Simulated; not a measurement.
# The substitutional impurity F_N in AlN (F-43m) at charge +1, part 3 of 3

How does the lattice of AlN (F-43m) respond to F_N at charge +1, and which states lie at the filling edge? The model is a cell of 54 host atoms with 1 N taken out and 1 F put in.

Plane-wave PAW DFT, r2SCAN, HSE06 and PBE0; relaxation and single points of a defect supercell at fixed charge in a uniform background.

So far: Set-up; Relaxing the atoms, r2SCAN; Geometry, HSE06.

## Step 4: Levels and charges at this geometry

Level of this step: plane-wave PAW DFT, HSE06; single point of a supercell at fixed charge in a uniform background; PAW set soft_1.

Defect states can disperse in a cell of this size, so the energy is taken again at a 2×2×2 shifted mesh, on the relaxed structure. This run also reports how far each state near the gap is spread, and the spin density at the nuclei.

The sampling is now a 2×2×2 shifted mesh.

The input, qp1_M1.hyb/input.yaml:

```yaml
crystal:
  checkpoint: "../qp1_M1.hrelax.run"
  host: checkpoint
total_charge: 1
basis:
  ecutwfc: 420
  xc_grid: 2
hamiltonian:
  xc: hse06
  pseudopotentials: { kind: paw, paw: { folder: soft_1 } }
kpoints:
  mp_grid: { grid: [2, 2, 2], shift: [0.5, 0.5, 0.5] }
magnetization:
  spin_polarized: true
  initial_magnetization: 1
  spin_locking: { lock_magnetization: hard }
scf:
  occupations: { method: fixed }
  max_iter: 80
output:
  forces: true
  charged_corrections:
    epsilon: 4.64
    static_epsilon: 8.51
    defect_position: [0.416667, 0.416667, 0.416667]
  eigenvalues: true
  eigenstates: { localisation: true }
  populations: true
  efg: {}
  write_density: true
  write_potential: true
  volumetric_format: npy
checkpoint:
  read: "../qp1_M1.hrelax.run"
  write: "../qp1_M1.hyb.run"
  compress: false
  write_wavefunctions: false
  write_every: 100000
```

Started as:

```console
$ dft run input.yaml --threads 8 --pin off --max-ram 18841MiB --backend cpu --events-out ev --progress --plain --runs-dir out
```

Numbers of over 12 decimals in the logs are rounded to 6 here.

Log:

```text
[...]
Crystal: 54 atoms, lattice volume = 563.102 Å³
Basis set: ecut = 420 eV, 10969 PW (Γ), exchange–correlation on 128×128×128 points (8 copies of the dense FFT grid, shifted against one another)
Bands: 163, of which v1, the nominal top of the filled ones, is band 109 counted from 1 (108 counted from 0)
Symmetry: 1 space group operations
[...]
k-points: 4 of 8 (time reversal used)
[...]
Stability of the state it starts from, as read at its close in the collinear treatment: not read, because the functional holds exact exchange (a hybrid, or Hartree-Fock), whose exchange loop this test does not read (fock_operator); its run was given moments
[...]
Frozen-core exchange: fock
[...]
--- Charged-cell corrections in eV (Makov–Payne, q = +1.000 e, ε = 4.640 of the electrons, 8.510 with the ions) ---
[...]
E_corr1          = +0.542727  (monopole, q²α_M/2εL)
  F Makov-Payne    = n/a  (the rows are of the electrons' constant alone; dft place-levels tells what screens the charge)
[...]
--- Band table (eV; the first three rows and the last of 8) ---
[...]
[... further k-points left out ...]
--- Löwdin populations: 54 sites ---
  site symbol       q [e]    m [muB]
     0     Al      1.8954     0.0013
     1      N      6.0169    -0.0001
  [... 13 atoms left out ...]
    15      N      6.0184     0.0049
  [... 9 atoms left out ...]
    25      N      6.0090     0.0062
    26     Al      2.0199     0.2941
    27      F      7.4388     0.0500
    28     Al      2.0090     0.2797
    29      N      6.0090     0.0056
  [... 2 atoms left out ...]
    32     Al      1.8212     0.0274
  [... 6 atoms left out ...]
    39      N      6.0183     0.0049
  [... 3 atoms left out ...]
    43      N      6.0335     0.0054
    44     Al      1.8213     0.0275
  [... 9 atoms left out ...]
  spilling = 0.007835 (of n_electrons = 217.000000)
[key lines of the parts left out:]
Magnetization: 1.0000 μB (109.0000 up, 108.0000 down)
Free energy (F): -25395.334199 eV
Fermi energy:    9.505571 (↑ 9.505571, ↓ 5.984409) eV
```

The job ended after 6.5 min (8 threads of Arm Neoverse V2, shared host; peak memory 8.1 GiB; 49 min of CPU time).

In the SCF lines HF is the Harris–Foulkes energy and dr2 the Hartree energy of the density residual, in eV; the loop may stop once dr2 is under the threshold and the program's other checks hold. Hψ counts applications of the Hamiltonian.

Under HSE06 at a 2×2×2 shifted mesh the largest force component on this structure is 0.12 eV/Å, so it isn't at rest in these settings.

States next to the filling edge at the first k-point, on the run's own zero (eigenstates.tsv). The participation number counts the atoms that a state is spread over, of 54; bands count from 0.

| spin | band | energy (eV) | occupation | participation | largest share on | share |
| --- | --- | --- | --- | --- | --- | --- |
| down | 102 | 5.622 | 1.00 | 28.1 | N8 | 0.07 |
| down | 103 | 5.645 | 1.00 | 30.5 | N30 | 0.06 |
| down | 104 | 5.724 | 1.00 | 31.1 | N50 | 0.05 |
| down | 105 | 5.725 | 1.00 | 31.0 | N18 | 0.05 |
| down | 106 | 5.970 | 1.00 | 26.3 | N14 | 0.06 |
| down | 107 | 5.984 | 1.00 | 25.5 | N36 | 0.06 |
| down | 108 | 10.909 | 0.00 | 15.2 | F28 | 0.13 |
| down | 109 | 11.747 | 0.00 | 46.5 | Al33 | 0.03 |
| down | 110 | 11.834 | 0.00 | 47.0 | Al3 | 0.04 |
| down | 111 | 11.876 | 0.00 | 45.3 | Al29 | 0.05 |
| down | 112 | 12.287 | 0.00 | 42.6 | Al29 | 0.06 |
| up | 103 | 5.627 | 1.00 | 30.8 | N30 | 0.06 |
| up | 104 | 5.714 | 1.00 | 30.1 | N48 | 0.05 |
| up | 105 | 5.715 | 1.00 | 30.7 | N50 | 0.05 |
| up | 106 | 5.963 | 1.00 | 26.0 | N52 | 0.06 |
| up | 107 | 5.976 | 1.00 | 25.1 | N36 | 0.06 |
| up | 108 | 9.269 | 1.00 | 9.0 | Al27 | 0.19 |
| up | 109 | 11.656 | 0.00 | 47.1 | Al33 | 0.04 |
| up | 110 | 11.781 | 0.00 | 45.9 | Al29 | 0.04 |
| up | 111 | 11.800 | 0.00 | 47.5 | Al3 | 0.04 |
| up | 112 | 12.094 | 0.00 | 43.4 | Al29 | 0.06 |
| up | 113 | 12.411 | 0.00 | 44.6 | Al29 | 0.06 |

Under HSE06 at the first k-point of a 2×2×2 shifted mesh, the highest filled state is spin up, spread over 9 of 54 atoms, and the lowest empty one, 1.64 eV above it, is spin down, spread over 15 of 54 atoms.

Valence electrons by atom (Löwdin), nearest atoms first, with the excess over far atoms of the same element, which can also hold differences between inequivalent host sites (the log counts sites from 0):

```csv
atom,distance from the centre (Å),electrons,excess
F28,0.54,7.439,-
Al29,2.04,2.009,0.111
Al27,2.05,2.020,0.122
Al45,2.10,1.821,-0.076
Al33,2.10,1.821,-0.076
N26,3.05,6.009,-0.013
N30,3.05,6.009,-0.013
N40,3.07,6.018,-0.004
```

The largest moments in the atoms' spheres: F28 0.05, N22 0.03, N10 0.03, Al27 0.03, N24 0.03, N12 0.03 μB.

Contact couplings A = (2/3) μ0 ge μB gN μN ρs / (2S h), for each element's most abundant magnetic isotope:

```
atom  isotope  distance from the centre (Å)  contact spin density (e/Å³)  A (MHz)
 F28      19F                          0.54                         3.10   1931.7
Al27     27Al                          2.05                         1.26    217.4
Al29     27Al                          2.04                         1.19    206.0
 N22      14N                          3.13                        0.351     16.8
 N10      14N                          3.13                        0.351     16.8
 N24      14N                          3.13                        0.333     15.9
 N12      14N                          3.13                        0.333     15.9
Al21     27Al                          4.76                       0.0847     14.6
 Al9     27Al                          4.76                       0.0847     14.6
Al19     27Al                          4.76                       0.0821     14.2
```

Spin density in the ac plane at fractional y = 0.417, through the centre, with atoms of N and F within 0.45 Å of it.

Values in e/Å³, 13 rows by 16 columns, each cell a mean:
```
0.00 0.00 0.00 0.00 0.00 0.00 0.00 0.00 0.00 0.00 0.00 0.00 0.00 0.00 0.00 0.00
0.01 0.00 0.00 0.00 0.00 0.00 0.00 0.00 0.00 0.00 0.00 0.00 0.00 0.00 0.00 0.01
0.02 0.01 0.00 0.00 0.00 0.00 0.01 0.00 0.00 0.00 0.00 0.00 0.00 0.00 0.00 0.00
0.00 0.05 0.03 0.00 0.00 0.00 0.01 0.00 0.00 0.00 0.00 0.00 0.00 0.00 0.00 0.00
0.00 0.00 0.00 0.00 0.01 0.01 0.00 0.00 0.00 0.00 0.00 0.00 0.00 0.00 0.00 0.00
0.00 0.00 0.00 0.03 0.06 0.05 0.02 0.00 0.00 0.00 0.00 0.00 0.00 0.00 0.00 0.00
0.00 0.02 0.00 0.03 0.06 0.04 0.01 0.00 0.00 0.00 0.00 0.00 0.00 0.00 0.00 0.00
0.02 0.04 0.03 0.01 0.06 0.05 0.03 0.13 0.01 0.00 0.00 0.00 0.01 0.00 0.00 0.01
0.01 0.00 0.01 0.00 0.02 0.04 0.02 0.02 0.00 0.00 0.00 0.00 0.00 0.00 0.00 0.00
0.00 0.00 0.00 0.00 0.00 0.01 0.01 0.01 0.00 0.00 0.00 0.00 0.00 0.00 0.00 0.00
0.00 0.00 0.00 0.00 0.00 0.00 0.00 0.00 0.00 0.00 0.00 0.00 0.00 0.00 0.00 0.00
0.00 0.00 0.00 0.00 0.00 0.00 0.01 0.01 0.00 0.00 0.00 0.00 0.00 0.00 0.00 0.00
0.00 0.00 0.00 0.00 0.00 0.00 0.01 0.00 0.00 0.00 0.00 0.00 0.01 0.00 0.00 0.00
```
Columns run along a (9.3 Å), rows up along c (9.3 Å). Atoms in or near the plane, at fractional coordinates: N at (0.08, 0.08), N at (0.08, 0.42), N at (0.08, 0.75), N at (0.41, 0.09), F at (0.46, 0.38), N at (0.41, 0.75), N at (0.75, 0.08), N at (0.75, 0.42), N at (0.75, 0.75).

Electrostatic potential energy in the ac plane at fractional y = 0.417, through the centre, with atoms of N and F within 0.45 Å of it. With pseudopotentials it is smooth inside the atoms' cores, unlike the true potential.

Values in eV, 13 rows by 16 columns, each cell a mean:
```
 -6   5  10   6  -5  -7   1   9   9  -1  -7  -3   8  10   3  -6
  0   6  10  11   7   2   3   9  11   9   4   1   8  11  10   6
-19 -24   3   9   9  -5 -25  -3  10  10   4 -25 -15   8  10   9
 -7 -32 -15   2  -2  -1 -28 -28   2  -1   1 -16 -33  -5   1   0
 -4   4   6   4  -7  -5   3   3   6  -4  -7  -1   4   7   0  -7
 -2   6  11  10   5   0   5  10  11   6  -1   0   8  11   9   1
-10  -8   9  11  10   9   6   5  10  11   6 -13  -3  10  11   9
-16 -39 -12   6   5   8  -3 -28 -10   5   4 -24 -37  -4   5   4
 -2  -5  -2   1  -7  -2   5  -7 -12  -3  -6  -3  -7   0  -2  -6
 -5   5  10   7  -2  -4   4   9   9   4  -5  -6   4  10   6  -4
 -1   2  10  11   9   1  -2   9  11  11   6  -3   4  10  11   8
-17 -35  -6   8   7  -5 -36 -19   7   7   4 -28 -29   3   7   8
 -2 -19 -14   2  -5  -2 -11 -17   2  -4  -3  -6 -23  -6  -1  -4
```
Columns run along a (9.3 Å; values clipped at the 3rd and 97th percentile), rows up along c (9.3 Å). Atoms in or near the plane, at fractional coordinates: N at (0.08, 0.08), N at (0.08, 0.42), N at (0.08, 0.75), N at (0.41, 0.09), F at (0.46, 0.38), N at (0.41, 0.75), N at (0.75, 0.08), N at (0.75, 0.42), N at (0.75, 0.75).

Valence density in the ac plane at fractional y = 0.417, through the centre, with atoms of N and F within 0.45 Å of it. It is the smooth field of the valence electrons, not physical close to the nuclei.

Ten even steps from '_' (0.1 e/Å³) to '@' (6.9 e/Å³), each cell a mean:
```
____________________________________________________
____________________________________________________
____________________________________________________
......____________....____________......____________
::==--..________..::--::__________..----::__________
::====--..______..--====::________..--====..________
..--====..________..--==--..________::====::..______
__....::..__________..::::..__________..::..________
____________________________________________________
____________________________________________________
____________________________________________________
....________________________________....____________
::----..____________......________..----::__________
::====--..__________..++**::______..--====::________
..--====..____________++@@**..______::====--..______
__..::::..____________..====..________..::....______
__________________________..________________________
____________________________________________________
____________________________________________________
....______________....______________....____________
::----..________..::==::..________..----::__________
::====--..________::====::________..--====..________
..::====::________..--==--..________::====--..______
__....::..__________........__________..::::..______
```
Columns run along a (9.3 Å), rows up along c (9.3 Å). Atoms in or near the plane, at fractional coordinates: N at (0.08, 0.08), N at (0.08, 0.42), N at (0.08, 0.75), N at (0.41, 0.09), F at (0.46, 0.38), N at (0.41, 0.75), N at (0.75, 0.08), N at (0.75, 0.42), N at (0.75, 0.75).

## Step 5: Single point, PBE0

PBE0 on the same structure is run to see how far the result rests on the functional.

qp1_M1.hyb2/input.yaml, as its differences from qp1_M1.hyb/input.yaml of step 4:

```diff
@@ -8,3 +8,3 @@
 hamiltonian:
-  xc: hse06
+  xc: pbe0
   pseudopotentials: { kind: paw, paw: { folder: soft_1 } }
@@ -26,11 +26,5 @@
   eigenvalues: true
-  eigenstates: { localisation: true }
-  populations: true
-  efg: {}
-  write_density: true
-  write_potential: true
-  volumetric_format: npy
 checkpoint:
   read: "../qp1_M1.hrelax.run"
-  write: "../qp1_M1.hyb.run"
+  write: "../qp1_M1.hyb2.run"
   compress: false
```

Log:

```text
[...]
Warning: checkpoint.read: hamiltonian.xc differs: saved hse06, current pbe0; the SCF iterates under this deck's functional from the saved state
Warning: checkpoint.read: where the exact-exchange loop starts from the saved orbitals it accepts no state on its first cycle, because this run solves another Hamiltonian than the state is shown to have been converged in: a small first step does not show that [...]
[...]
Crystal: 54 atoms, lattice volume = 563.102 Å³
Basis set: ecut = 420 eV, 10969 PW (Γ), exchange–correlation on 128×128×128 points (8 copies of the dense FFT grid, shifted against one another)
Bands: 163, of which v1, the nominal top of the filled ones, is band 109 counted from 1 (108 counted from 0)
Symmetry: 1 space group operations
[...]
k-points: 4 of 8 (time reversal used)
[...]
Frozen-core exchange: fock
[...]
--- Forces (eV/Å), atoms counted from 1 ---
  atom   1  Al     0.02961403     0.02994030     0.04784072
  atom   2  N     -0.03376793    -0.03377438    -0.05159722
  [... 13 atoms left out ...]
  atom  16  N     -0.06004024    -0.03263941     0.01303289
  [... 9 atoms left out ...]
  atom  26  N     -0.01670382    -0.01606429     0.01867559
  atom  27  Al     0.12683300     0.12783452    -0.09107667
  atom  28  F     -0.02055786    -0.01526244    -0.01187594
  atom  29  Al    -0.07843964    -0.07744427    -0.03122428
  atom  30  N     -0.03109018    -0.03059397     0.00504065
  [... 2 atoms left out ...]
  atom  33  Al     0.06531044     0.01676989     0.05434238
  [... 6 atoms left out ...]
  atom  40  N     -0.03251811    -0.06032442     0.01294843
  [... 3 atoms left out ...]
  atom  44  N     -0.00920878    -0.03347345    -0.05929481
  atom  45  Al     0.01854156     0.06371065     0.05222147
  [... 9 atoms left out ...]
  max |Σ_I F_I| component: 8.72e-5 eV/Å
[...]
E_corr1          = +0.542727  (monopole, q²α_M/2εL)
[...]
--- Band table (eV; the first three rows and the last of 8) ---
[...]
[... further k-points left out ...]
[key lines of the parts left out:]
Magnetization: 1.0000 μB (109.0000 up, 108.0000 down)
Free energy (F): -25401.704508 eV
Fermi energy:    9.141432 (↑ 9.141432, ↓ 5.596990) eV
```

It took 6.1 min on 8 threads; peak memory 8 GiB; 46 min of CPU time.

Under PBE0 at a 2×2×2 shifted mesh the largest force component on this structure is 0.13 eV/Å, so it isn't at rest in these settings. Filled and empty levels lie 2.07 eV apart.

The largest moments in the atoms' spheres: F28 0.05, N22 0.03, N10 0.03, N24 0.03, N12 0.03, Al27 0.03 μB.

## Step 6: Summary of results

```json
{
  "charge": "+1",
  "total moment": "1.00 μB, locked in the input",
  "energy gained in the first finished relaxation of this state as set up": "3.10 eV, from the randomly displaced start",
  "largest displacement from the ideal sites (HSE06)": "0.54 Å, counted against the far atoms",
  "neighbours of F28 (HSE06)": "Al 1.84, Al 1.84, Al 2.39, Al 2.44, N 2.74, N 2.74, N 2.77, N 2.77 Å",
  "move of F28 off its site": "0.54 Å",
  "highest filled state at the first k-point": "spin up, spread over 9 of 54 atoms",
  "lowest empty state at the first k-point": "1.64 eV above it, spin down, spread over 15 of 54 atoms",
  "largest moment in an atom's sphere": "0.05 μB on F28, 0.5 Å from the centre",
  "largest contact hyperfine coupling": "1932 MHz (19F, F28)"
}
```

What this shows: At charge +1 the cell relaxes by 3.10 eV from its start (a figure that depends in part on that start) in its first finished relaxation; after the last one (HSE06) atoms stand up to 0.54 Å from the ideal sites; at the first k-point the highest filled state is spread over 9 of 54 atoms and the lowest empty one lies 1.64 eV above it. The energy fell by 3.103 eV from the randomly displaced start; against the sites as typed, F28 ends farthest off, by 0.54 Å, once the mean shift is taken out. Under HSE06, from the first step to the last the energy fell by 0.002 eV, and the largest move was 0.013 Å (Al29). Under HSE06 at a 2×2×2 shifted mesh the largest force component on this structure is 0.12 eV/Å, so it isn't at rest in these settings. Limits: the structures are those of HSE06; force components of up to 0.13 eV/Å remain in a run at the final settings.

[Logs are printed without paths, hosts, clocks, repeated set-up lines and the standing remarks that a program may print on its own settings, such as how far it seeks lower states.]

[Hosts, paths, dates, database ids (printed as entryN), source tags and the programs' standing remarks are cut or masked in the printed files.]

[A defect's name tells the site on which it was built; relaxed atoms can leave that site.]

[For some hosts the program warned that the k-mesh of the response run may be too coarse for force constants and the static dielectric constant; such warnings are not shown here.]
